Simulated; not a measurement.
# Simulated STM of 2 layers of NaCl on Ag(100)

Aim: Tersoff-Hamann images and vacuum spectra of 2 layers of NaCl on Ag(100).

Method: plane-wave DFT, PBE-D3(BJ), built-in PAW, in the first sound run; inputs show where later runs differ.

**1. Set-up**

The cell holds 12 atoms: 8 Ag, 2 Cl and 2 Na. Cell: a = 3.988 Å, b = 3.988 Å, c = 28.555 Å, α = 90.0°, β = 90.0°, γ = 90.0°. Vacuum lies along c.

**2. Relaxing the slab**

The structure is relaxed first, because levels and dipoles at a surface follow the positions of the outer atoms.

Contents of input.yaml:

```yaml
crystal:
  lattice:
    - [3.98808225, 0.0, 0.0]
    - [0.0, 3.98808225, 0.0]
    - [0.0, 0.0, 28.555]
  atoms:
    - { symbol: Ag, position: [0.0, 0.5, 0.2976711609] }
    - { symbol: Ag, position: [0.5, 0.0, 0.2976711609] }
    - { symbol: Ag, position: [0.0, 0.0, 0.3692873402] }
    - { symbol: Ag, position: [0.5, 0.5, 0.3692873402] }
    - { symbol: Ag, position: [0.0, 0.5, 0.4409035195] }
    - { symbol: Ag, position: [0.5, 0.0, 0.4409035195] }
    - { symbol: Ag, position: [0.0, 0.0, 0.5125196988] }
    - { symbol: Ag, position: [0.5, 0.5, 0.5125196988] }
    - { symbol: Cl, position: [0.5, 0.5, 0.6035720539] }
    - { symbol: Na, position: [0.0, 0.0, 0.6035720539] }
    - { symbol: Cl, position: [0.0, 0.0, 0.7023288391] }
    - { symbol: Na, position: [0.5, 0.5, 0.7023288391] }
kpoints:
  mp_grid: { grid: [7, 7, 1] }
hamiltonian:
  xc: pbe
  dispersion: d3bj
scf:
  occupations: { method: fermi_dirac, width: 0.1 }
  convergence: { dr2_threshold: 1.0e-08 }
efield:
  axis: 3
  dipole_correction: true
  ramp_position: 0.97
  ramp_width: 0.06
relax:
  f_tol: 0.015
  max_steps: 90
  constraints: [{ sites: [0, 1, 2, 3] }]
output:
  write_potential: true
  write_density: true
  volumetric_format: npy
```

On the command line:

```sh
$ dft run input.yaml --threads 4 --pin off --max-ram 6144MiB --backend cpu --events-out ev --progress --plain --runs-dir out
```

Numbers of over 12 decimals in the logs are rounded to 6 here.

Log:

```text
Engine: dft, x86_64-unknown-linux-gnu
Pseudopotentials: kind: paw
Pseudopotential: Ag, paw, valence charge 19, recommended cutoff 420 eV (normal), Ag.paw
Pseudopotential: Cl, paw, valence charge 7, recommended cutoff 420 eV (normal), Cl.paw
Pseudopotential: Na, paw, valence charge 9, recommended cutoff 420 eV (normal), Na.paw
Functional definition: PBE
  parameter kappa = 0.804
  parameter beta = 0.066725
  exchange = pbe_x(kappa = kappa, mu = beta*pi^2/3)
  correlation = pbe_c(beta = beta)
Crystal: 12 atoms, lattice volume = 454.162 Å³
Basis set: ecut = 420 eV, 8927 PW (Γ), exchange–correlation on 54×54×384 points (8 copies of the dense FFT grid, shifted against one another)
Bands: 111, of which v1, the nominal top of the filled ones, is band 92 counted from 1 (91 counted from 0)
Symmetry: 8 space group operations
Space group: P4mm (ITA 99), of the structure as read, at distance tolerance 7.7e-5 Å
k-points: 10 of 49
Non-local potential: Ag, projectors of the file, l = 0: 3, l = 1: 2, l = 2: 2, l = 3: 1
Non-local potential: Cl, projectors of the file, l = 0: 2, l = 1: 2, l = 2: 2
Non-local potential: Na, projectors of the file, l = 0: 3, l = 1: 2, l = 2: 1
PAW form: soft (Blöchl's): semilocal exchange-correlation on the pseudo side does not see the compensation charge
PAW one-centre angular grid: Ag, 590 points (default); XC on 64 Gauss nodes
PAW one-centre angular grid: Cl, 110 points (default); XC on 64 Gauss nodes
PAW one-centre angular grid: Na, 110 points (default); XC on 64 Gauss nodes
Initial density: superposition of atomic densities (neutral atoms: chi_scale 0, normalization atom), corrected by the library's trained network
Initial wavefunctions: pseudopotential atomic-orbital guess
Functional: x = pbe(κ = 0.804, μ = 0.219515), c = pbe(β = 0.066725)
SCF iter   1: F=—  HF=-65865.797761 eV  |F-HF|=—  |Δ(HF+E_count)|=         —  Δρ=1.76e-3  dr2=3.60e-1  ethr=1.77e-3  p=0.057 e·Å  D=2.27e-2 V/Å  ΔV_dip=-0.65 eV  dr2_dipole=1.88e-1  V_vac-E_F(+/−)=3.60/4.24 eV  ⟨swp⟩=6.4  Hψ=4352  notcnv=0  defer=55
efield: sawtooth ramp at fractional position 0.9700 (set: `efield.ramp_position`, or a place that a band, a saddle search or an elastic batch's reference lends), width 0.0600; the density the first Hamiltonian is built on has a dipole p = 0.057 e·Å; the dipole correction subtracts the counter field D = 2.27e-2 V/Å, which shifts the + side's vacuum level by -0.65 eV against the − side's; the planar-averaged density in the ramp window peaks in size at 1.2e-5 e/Å³
preconditioner: auto → LDOS  [metal: Δε(μ)=0.103 eV  Ē_g=11.552 eV  σ=0.100 eV  W_gap=0.24  n_scr=108 (ndim 8)  ℏωp=18.8 eV  f_vac=0.500  D(μ)=1.91/eV (n_scr^D=6)  β→1.0]
SCF iter   2: F=—  HF=-65865.785717 eV  |F-HF|=—  |Δ(HF+E_count)|=   1.20e-2  Δρ=2.32e-3  dr2=7.50e-2  ethr=1.96e-4  p=0.187 e·Å  D=7.45e-2 V/Å  ΔV_dip=-2.13 eV  dr2_dipole=2.07e-2  V_vac-E_F(+/−)=2.15/4.28 eV  ⟨swp⟩=2.0  Hψ=1787  notcnv=0  defer=97
SCF iter   3: F=—  HF=-65865.769475 eV  |F-HF|=—  |Δ(HF+E_count)|=   1.62e-2  Δρ=5.42e-4  dr2=1.54e-3  ethr=4.07e-5  p=0.141 e·Å  D=5.60e-2 V/Å  ΔV_dip=-1.60 eV  dr2_dipole=3.77e-5  V_vac-E_F(+/−)=2.69/4.29 eV  ⟨swp⟩=2.0  Hψ=1586  notcnv=0  defer=97
SCF iter   4: F=—  HF=-65865.769220 eV  |F-HF|=—  |Δ(HF+E_count)|=   2.55e-4  Δρ=2.40e-4  dr2=3.15e-4  ethr=8.34e-7  p=0.143 e·Å  D=5.72e-2 V/Å  ΔV_dip=-1.63 eV  dr2_dipole=1.57e-5  V_vac-E_F(+/−)=2.66/4.29 eV  ⟨swp⟩=2.2  Hψ=2064  notcnv=0  defer=85
SCF iter   5: F=—  HF=-65865.769150 eV  |F-HF|=—  |Δ(HF+E_count)|=   7.00e-5  Δρ=5.37e-5  dr2=1.58e-5  ethr=1.71e-7  p=0.143 e·Å  D=5.72e-2 V/Å  ΔV_dip=-1.63 eV  dr2_dipole=2.95e-7  V_vac-E_F(+/−)=2.66/4.29 eV  ⟨swp⟩=2.0  Hψ=1903  notcnv=0  defer=85
SCF iter   6: F=—  HF=-65865.769938 eV  |F-HF|=—  |Δ(HF+E_count)|=   7.88e-4  Δρ=2.57e-5  dr2=2.83e-6  ethr=8.60e-9  p=0.144 e·Å  D=5.72e-2 V/Å  ΔV_dip=-1.63 eV  dr2_dipole=5.42e-8  V_vac-E_F(+/−)=2.66/4.29 eV  ⟨swp⟩=3.0  Hψ=2070  notcnv=0  defer=85
SCF iter   7: F=—  HF=-65865.769939 eV  |F-HF|=—  |Δ(HF+E_count)|=   1.31e-6  Δρ=7.76e-6  dr2=3.60e-7  ethr=1.54e-9  p=0.144 e·Å  D=5.72e-2 V/Å  ΔV_dip=-1.63 eV  dr2_dipole=3.94e-8  V_vac-E_F(+/−)=2.66/4.29 eV  ⟨swp⟩=2.0  Hψ=1852  notcnv=0  defer=85
SCF iter   8: F=—  HF=-65865.769940 eV  |F-HF|=—  |Δ(HF+E_count)|=   3.26e-7  Δρ=2.79e-6  dr2=3.88e-8  ethr=1.96e-10  p=0.143 e·Å  D=5.72e-2 V/Å  ΔV_dip=-1.63 eV  dr2_dipole=4.90e-10  V_vac-E_F(+/−)=2.66/4.29 eV  ⟨swp⟩=2.0  Hψ=1527  notcnv=0  defer=85
SCF iter   9: F=-65865.769940 eV  HF=-65865.769940 eV  |F-HF|=1.16e-8  |Δ(HF+E_count)|=   5.01e-8  Δρ=6.93e-7  dr2=2.67e-9  ethr=5.43e-12  p=0.143 e·Å  D=5.72e-2 V/Å  ΔV_dip=-1.63 eV  dr2_dipole=3.43e-11  V_vac-E_F(+/−)=2.66/4.29 eV  ⟨swp⟩=8.7  Hψ=6586  notcnv=0
SCF 1 converged in 9 iterations: F = -65865.769940 eV  dr2 = 2.67e-9
  greatest PAW one-centre occupation: 1.000 electrons in one spin orbital (limit 2), on the Ag atom at site 5 (counted from 0), in its partial waves of l = 0
relax step   1: F+E_penalty+E_count = -65865.76993976 eV  Δ(F+E_penalty+E_count) = +0.000e0 eV  max|allowed force component| = 9.487e-1 eV/Å  Δτ_max = 0.0000 Å  (9 SCF iters, accepted)
Initial density: handed on by an earlier stage of this run
Initial wavefunctions: those handed on with the density
iter 1 solved again at ethr=5.37e-5 eV; its pass at ethr=3.10e-3 eV (dr2=9.88e-2 eV) is discarded
SCF iter   1: F=—  HF=-65865.976098 eV  |F-HF|=—  |Δ(HF+E_count)|=         —  Δρ=2.80e-3  dr2=9.93e-2  ethr=5.37e-5  p=0.143 e·Å  D=5.72e-2 V/Å  ΔV_dip=-1.63 eV  dr2_dipole=2.86e-2  V_vac-E_F(+/−)=2.69/4.32 eV  ⟨swp⟩=1.2  Hψ=3576  notcnv=0  defer=88
efield: sawtooth ramp at fractional position 0.9700 (set: `efield.ramp_position`, or a place that a band, a saddle search or an elastic batch's reference lends), width 0.0600; the density the first Hamiltonian is built on has a dipole p = 0.143 e·Å; the dipole correction subtracts the counter field D = 5.72e-2 V/Å, which shifts the + side's vacuum level by -1.63 eV against the − side's; the planar-averaged density in the ramp window peaks in size at 3.3e-6 e/Å³
preconditioner: auto → LDOS  [metal: Δε(μ)=0.159 eV  Ē_g=11.376 eV  σ=0.100 eV  W_gap=0.38  n_scr=108 (ndim 8)  ℏωp=18.8 eV  f_vac=0.495  D(μ)=2.31/eV (n_scr^D=8)  β→1.0]
SCF iter   2: F=—  HF=-65865.986183 eV  |F-HF|=—  |Δ(HF+E_count)|=   1.01e-2  Δρ=3.40e-3  dr2=1.18e-1  ethr=5.37e-5  p=0.036 e·Å  D=1.43e-2 V/Å  ΔV_dip=-0.41 eV  dr2_dipole=3.02e-3  V_vac-E_F(+/−)=3.89/4.30 eV  ⟨swp⟩=3.2  Hψ=2672  notcnv=0  defer=96
[...]
SCF iter   8: F=—  HF=-65866.013800 eV  |F-HF|=—  |Δ(HF+E_count)|=   6.89e-8  Δρ=2.28e-6  dr2=4.41e-8  ethr=2.86e-10  p=0.085 e·Å  D=3.38e-2 V/Å  ΔV_dip=-0.97 eV  dr2_dipole=1.19e-8  V_vac-E_F(+/−)=3.33/4.29 eV  ⟨swp⟩=2.0  Hψ=1503  notcnv=0  defer=89
SCF iter   9: F=-65866.013800 eV  HF=-65866.013800 eV  |F-HF|=4.83e-9  |Δ(HF+E_count)|=   2.16e-8  Δρ=6.93e-7  dr2=2.14e-9  ethr=5.43e-12  p=0.085 e·Å  D=3.38e-2 V/Å  ΔV_dip=-0.96 eV  dr2_dipole=2.54e-12  V_vac-E_F(+/−)=3.33/4.29 eV  ⟨swp⟩=8.4  Hψ=6643  notcnv=0
SCF 3 converged in 9 iterations: F = -65866.013800 eV  dr2 = 2.14e-9
  greatest PAW one-centre occupation: 1.000 electrons in one spin orbital (limit 2), on the Ag atom at site 2 (counted from 0), in its partial waves of l = 0
relax step   3: F+E_penalty+E_count = -65866.01379993 eV  Δ(F+E_penalty+E_count) = -6.384e-2 eV  max|allowed force component| = 1.086e-1 eV/Å  Δτ_max = 0.1927 Å  (9 SCF iters, accepted)
[...]
relax step   4: F+E_penalty+E_count = -65866.04433208 eV  Δ(F+E_penalty+E_count) = -3.053e-2 eV  max|allowed force component| = 5.418e-2 eV/Å  Δτ_max = 0.1935 Å  (9 SCF iters, accepted)
[...]
relax step   5: F+E_penalty+E_count = -65866.04739629 eV  Δ(F+E_penalty+E_count) = -3.064e-3 eV  max|allowed force component| = 2.155e-2 eV/Å  Δτ_max = 0.0705 Å  (7 SCF iters, accepted)
SCF iter   1: F=—  HF=-65866.047136 eV  |F-HF|=—  |Δ(HF+E_count)|=         —  Δρ=2.80e-4  dr2=5.70e-4  ethr=3.70e-6  p=0.072 e·Å  D=2.87e-2 V/Å  ΔV_dip=-0.82 eV  dr2_dipole=1.32e-6  V_vac-E_F(+/−)=3.49/4.31 eV  ⟨swp⟩=3.1  Hψ=2172  notcnv=0  defer=97
efield: sawtooth ramp at fractional position 0.9700 (set: `efield.ramp_position`, or a place that a band, a saddle search or an elastic batch's reference lends), width 0.0600; the density the first Hamiltonian is built on has a dipole p = 0.072 e·Å; the dipole correction subtracts the counter field D = 2.87e-2 V/Å, which shifts the + side's vacuum level by -0.82 eV against the − side's; the planar-averaged density in the ramp window peaks in size at 2.0e-6 e/Å³
preconditioner: auto → LDOS  [metal: Δε(μ)=0.121 eV  Ē_g=11.423 eV  σ=0.100 eV  W_gap=0.29  n_scr=108 (ndim 8)  ℏωp=18.8 eV  f_vac=0.484  D(μ)=2.55/eV (n_scr^D=8)  β→1.0]
SCF iter   2: F=—  HF=-65866.047289 eV  |F-HF|=—  |Δ(HF+E_count)|=   1.53e-4  Δρ=2.80e-4  dr2=8.81e-4  ethr=3.10e-7  p=0.069 e·Å  D=2.75e-2 V/Å  ΔV_dip=-0.78 eV  dr2_dipole=4.81e-8  V_vac-E_F(+/−)=3.52/4.31 eV  ⟨swp⟩=2.9  Hψ=1988  notcnv=0  defer=97
SCF iter   3: F=—  HF=-65866.047105 eV  |F-HF|=—  |Δ(HF+E_count)|=   1.84e-4  Δρ=7.49e-5  dr2=5.04e-5  ethr=3.10e-7  p=0.074 e·Å  D=2.94e-2 V/Å  ΔV_dip=-0.84 eV  dr2_dipole=1.30e-5  V_vac-E_F(+/−)=3.47/4.31 eV  ⟨swp⟩=2.1  Hψ=1685  notcnv=0  defer=97
SCF iter   4: F=—  HF=-65866.046980 eV  |F-HF|=—  |Δ(HF+E_count)|=   1.25e-4  Δρ=2.83e-5  dr2=5.13e-6  ethr=2.74e-8  p=0.072 e·Å  D=2.87e-2 V/Å  ΔV_dip=-0.82 eV  dr2_dipole=3.05e-10  V_vac-E_F(+/−)=3.49/4.31 eV  ⟨swp⟩=2.1  Hψ=1623  notcnv=0  defer=97
SCF iter   5: F=—  HF=-65866.047622 eV  |F-HF|=—  |Δ(HF+E_count)|=   6.42e-4  Δρ=6.35e-6  dr2=4.27e-7  ethr=2.79e-9  p=0.072 e·Å  D=2.87e-2 V/Å  ΔV_dip=-0.82 eV  dr2_dipole=5.68e-8  V_vac-E_F(+/−)=3.48/4.31 eV  ⟨swp⟩=2.3  Hψ=1744  notcnv=0  defer=97
SCF iter   6: F=—  HF=-65866.047622 eV  |F-HF|=—  |Δ(HF+E_count)|=   7.51e-9  Δρ=2.35e-6  dr2=8.84e-8  ethr=2.32e-10  p=0.072 e·Å  D=2.87e-2 V/Å  ΔV_dip=-0.82 eV  dr2_dipole=2.32e-8  V_vac-E_F(+/−)=3.48/4.31 eV  ⟨swp⟩=2.2  Hψ=1536  notcnv=0  defer=97
SCF iter   7: F=-65866.047622 eV  HF=-65866.047622 eV  |F-HF|=2.62e-10  |Δ(HF+E_count)|=   1.25e-9  Δρ=5.01e-7  dr2=3.06e-9  ethr=5.43e-12  p=0.072 e·Å  D=2.87e-2 V/Å  ΔV_dip=-0.82 eV  dr2_dipole=5.99e-10  V_vac-E_F(+/−)=3.48/4.31 eV  ⟨swp⟩=7.0  Hψ=6813  notcnv=0
SCF 6 converged in 7 iterations: F = -65866.047622 eV  dr2 = 3.06e-9
relax step   6: F+E_penalty+E_count = -65866.04762207 eV  Δ(F+E_penalty+E_count) = -2.258e-4 eV  max|allowed force component| = 5.848e-3 eV/Å  Δτ_max = 0.0183 Å  (7 SCF iters, accepted)
NSCF: frozen V_eff on 10 k-points
the band table was solved once a step of the walk had ended and its energy, with any forces and stress, was formed, with the checks that follow a solve (5897 applications of the Hamiltonian). They found nothing against the state; the energy, forces and stress were not computed again (output.eigenvalues in the input reference)
SCF converged after 7 iterations
Free energy (F): -65866.047622 eV
Harris-Foulkes:  -65866.047622 eV  (|F-HF|=2.62e-10)
Internal energy: -65865.964089 eV  (E = F + TS)
E sigma→0 (E₀):  -65866.005855 eV
Entropy (-TS):   -0.083533 eV (-6.961 meV/atom)
Fermi energy:    4.115218 eV
Dipole field:    D = 0.028713 V/Å  (p = 0.072065 e·Å, saw-weighted, corrected)
Work function:   Φ+ = 3.4848 eV   Φ− = 4.3047 eV
Levels:          The Fermi level and band energies are counted from a zero that moves with the ramp; work functions are not
--- Per-component energies (eV) ---
  E_band       = -4344.302130
  E_kinetic    = 4788.082615
  E_local      = -329562.605380  (includes V_loc(G=0)·N_el)
  E_nonlocal   = 927.968400
  E_hartree    = 162544.520534
  E_xc         = -1772.511949
  E_vxc        = -2224.979678  (∫ρ·V_xc dr)
  E_paw        = -33062.939517  (= ΣΔE_a)
  E_vpaw       = -3368.977055  (= ΣTr[D̂ρ^β])
  E_aug_tail   = 0.002615  (compensation charges beyond the density's cutoff)
  E_efield     = 0.001035  (sawtooth field / dipole correction)
  E_vefield    = 7.160440  (∫n·V_field dr)
  E_ewald      = 130276.073138
  E_disp       = -4.555580  (pairwise vdW)
  E_smearing   = -0.083533  (= −TS)
  E_closure    = 0.000000  (closes the sum)
  Σ components = -65866.047622   (vs F -65866.047622, Δ=0.00e0)
--- Forces (eV/Å), atoms counted from 1 ---
  atom   1  Ag    -0.00000000     0.00000000    -0.18776582
  atom   2  Ag     0.00000000     0.00000000    -0.18776582
  atom   3  Ag    -0.00000000     0.00000000     0.17106482
  atom   4  Ag     0.00000000     0.00000000     0.20302103
  atom   5  Ag    -0.00000000     0.00000000     0.00194789
  atom   6  Ag    -0.00000000     0.00000000     0.00194789
  atom   7  Ag     0.00000000     0.00000000    -0.00584752
  atom   8  Ag    -0.00000000     0.00000000     0.00163889
  atom   9  Cl    -0.00000000     0.00000000     0.00052095
  atom  10  Na    -0.00000000     0.00000000     0.00044087
  atom  11  Cl     0.00000000     0.00000000     0.00076911
  atom  12  Na     0.00000000     0.00000000     0.00004354
  max |Σ_I F_I| component: 1.58e-5 eV/Å
--- Band table (eV; the first three rows and the last of 10) ---
  k-point 0: bands = [... 88 lower, 1.6062, 1.7280, 1.8049, 3.9289, 5.2310, 6.3416, 6.8296, 6.8296, ... 15 higher]
  k-point 1: bands = [... 88 lower, 1.5248, 1.5926, 2.0372, 4.2341, 5.5329, 5.6746, 6.5865, 7.1620, ... 15 higher]
  k-point 2: bands = [... 88 lower, 1.2880, 1.4189, 2.7459, 3.4644, 4.8844, 5.0917, 6.6660, 6.9712, ... 15 higher]
  k-point 9: bands = [... 88 lower, 2.5732, 3.0198, 4.0240, 4.0396, 4.5004, 4.5640, 4.6144, 5.5440, ... 15 higher]
--- Relaxed structure (6 steps of the walk, 6 accepted, 0 SCFs on fresh bases) ---
  F+E_penalty+E_count = -65866.04762207 eV   max|allowed force component| = 5.848e-3 eV/Å
  atoms:
    - { symbol: Ag, position: [0.0, 0.5, 0.2976711609] }
    - { symbol: Ag, position: [0.5, 0.0, 0.2976711609] }
    - { symbol: Ag, position: [0.0, 0.0, 0.369287] }
    - { symbol: Ag, position: [0.5, 0.5, 0.369287] }
    - { symbol: Ag, position: [0, 0.5, 0.443078] }
    - { symbol: Ag, position: [0.5, 0.0, 0.443078] }
    - { symbol: Ag, position: [0, 0.0, 0.513963] }
    - { symbol: Ag, position: [0.5, 0.5, 0.519095] }
    - { symbol: Cl, position: [0.5, 0.5, 0.621335] }
    - { symbol: Na, position: [0, 0.0, 0.622793] }
    - { symbol: Cl, position: [0, 0.0, 0.721215] }
    - { symbol: Na, position: [0.5, 0.5, 0.717414] }
```

Run time: 82 s. Hardware: 4 threads of AMD EPYC 7B13 (Zen 3), shared host; peak memory 1.4 GiB.

Step by step:

| step | energy less that of the first step (eV) | largest force component (eV/Å) |
| --- | --- | --- |
| 1 | 0.0000 | 0.9487 |
| 2 | -0.1800 | 0.3897 |
| 3 | -0.2439 | 0.1086 |
| 4 | -0.2744 | 0.0542 |
| 5 | -0.2775 | 0.0215 |
| 6 | -0.2777 | 0.0058 |

Forces are held to the 8 operations that the run works with; a distortion that breaks them can't arise in this run.

The atoms that moved most (Å):

| atom | dx | dy | dz | length |
| --- | --- | --- | --- | --- |
| Na10 | 0.000 | 0.000 | 0.549 | 0.549 |
| Cl11 | 0.000 | 0.000 | 0.539 | 0.539 |
| Cl9 | 0.000 | 0.000 | 0.507 | 0.507 |
| Na12 | 0.000 | 0.000 | 0.431 | 0.431 |
| Ag8 | 0.000 | 0.000 | 0.188 | 0.188 |
| Ag5 | 0.000 | 0.000 | 0.062 | 0.062 |
| Ag6 | 0.000 | 0.000 | 0.062 | 0.062 |
| Ag7 | 0.000 | 0.000 | 0.041 | 0.041 |

Numbers from this step:

* energy at zero smearing: -65866.0059 eV
* work function, upper face: 3.485 eV
* work function, lower face: 4.305 eV
* dipole along the normal: 0.07207 e·Å
* step between the vacuum levels: -0.8199 eV

The relaxation took 6 steps and lowered the energy by 0.28 eV; the largest force on the free atoms ends at 0.0058 eV/Å.

The work function of the upper face is 3.48 eV.

(Part 1 of 3 ends here.)

[Logs are printed without paths, hosts, clocks, repeated set-up lines and the standing remarks that a program may print on its own settings, such as how far it seeks lower states.]

[Hosts, paths, dates, database ids (printed as entryN), source tags and the programs' standing remarks are cut or masked in the printed files.]
